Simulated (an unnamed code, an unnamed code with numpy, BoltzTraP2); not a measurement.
# NaMgBr3 (invented, perovskite type): Seebeck coefficient, 900 K against p-type doping, fitted and tested on a withheld row

System: NaMgBr3 (invented, perovskite type), 1 Na, 1 Mg and 3 Br in the cell, space group Pm-3m. Cell as run: a = 5.313, b = 5.313, c = 5.313 Å, angles 90.0, 90.0, 90.0°, 5 atoms. From the study “NaMgBr3 (invented, perovskite type): band edges, effective masses and transport”.

Method: DFT PBE, scalar-relativistic, plane waves, PAW (unnamed code). Settings shared by all rows: cutoff 420 eV. The valence top is 3-fold degenerate, so holes have several branches whose masses depend on direction. Spin–orbit coupling, left out here, would split a branch off, which lowers the hole density of states and the p-type Seebeck coefficient. Semilocal functionals usually give gaps that are too small, and light masses that are too light along with them. Spin–orbit coupling is left out, which can shift and split bands of the heavier elements. The structure was built on a prototype and is not known to exist; its stability against other structures was not tested.

Boltzmann transport in rigid bands with a constant relaxation time, without phonon drag. Mean of the diagonal.

Computed values, one withheld:

```
p-type doping (cm⁻³)  Seebeck coefficient, 900 K (μV/K)
            1.000e17                             1005.4
            1.000e18                              807.0
            3.000e18                              712.3
            1.000e19                                  ?
            3.000e19                              513.9
            1.000e20                              410.3
            3.000e20                              316.0
            1.000e21                              213.8
```

**Question.** Choose a law, fit it, and give the withheld Seebeck coefficient, 900 K (p-type doping = 1.000e19 cm⁻³).

**Law.** For a non-degenerate semiconductor the Seebeck coefficient moves by (k/e) ln 10 = 198 μV/K for each decade of carriers, a straight line in log10 n. Only rows with |S| over 200 μV/K (a picked bound, near the onset of degeneracy) and past any maximum of |S| are used. In symbols, S = c0 + c1 log10 n, with Seebeck coefficient, 900 K in μV/K.

**Fit.** Least squares on 7 rows: the means are 19.2044 for log10 n and 568.386 for the value; the sums about the means are Sxx = 12.39 and Sxy = -2453.93. So c1 = Sxy/Sxx = -198.057 and c0 = 568.386 − c1 × 19.2044 = 4371.95.

```csv
p-type doping (cm⁻³),log10 n,computed,fit,computed − fit
1.000e17,17,1005.4,1004.98,0.42
1.000e18,18,807.0,806.92,0.08
3.000e18,18.477,712.3,712.45,-0.15
3.000e19,19.477,513.9,514.39,-0.49
1.000e20,20,410.3,410.81,-0.51
3.000e20,20.477,316.0,316.34,-0.34
1.000e21,21,213.8,212.75,1.05
```

The slope is -198 μV/K a decade, 100 % of the non-degenerate 198.

**Prediction.** At p-type doping = 1.000e19 cm⁻³, log10 n = 19, so the law predicts 608.87 μV/K. The computed value is 608.6 μV/K, 0.27 below the prediction (under 0.1 % of it). The row lies between fitted rows, so this is an interpolation. The miss is smaller than the rms residual of the fit, 0.52.

Measured cost of this study's runs, whether or not they are used above (unnamed code, PBE, NaMgBr3, 5 atoms, k-mesh 4×4×4, cutoff 420 eV), all on 4 threads of Arm Neoverse V2, shared host:

| run | dense mesh | runs | wall time |
| --- | --- | --- | --- |
| SCF | – | 1 | 0.68 s |
| cell relaxation | – | 2 | 2.2 to 2.8 s each |
| SCF, dense-mesh levels and bands, from a saved state | 10×10×10 | 1 | 4.1 s |
| SCF and states at listed k-points, from a saved state | – | 1 | 7 s |

[Launcher and loader lines and one remark on files are left out of these logs.]

[Logs are printed without paths, hosts, clocks, repeated set-up lines and the standing remarks that a program may print on its own settings, such as how far it seeks lower states.]

[Hosts, paths, dates, database ids (printed as entryN), source tags and the programs' standing remarks are cut or masked in the printed files.]
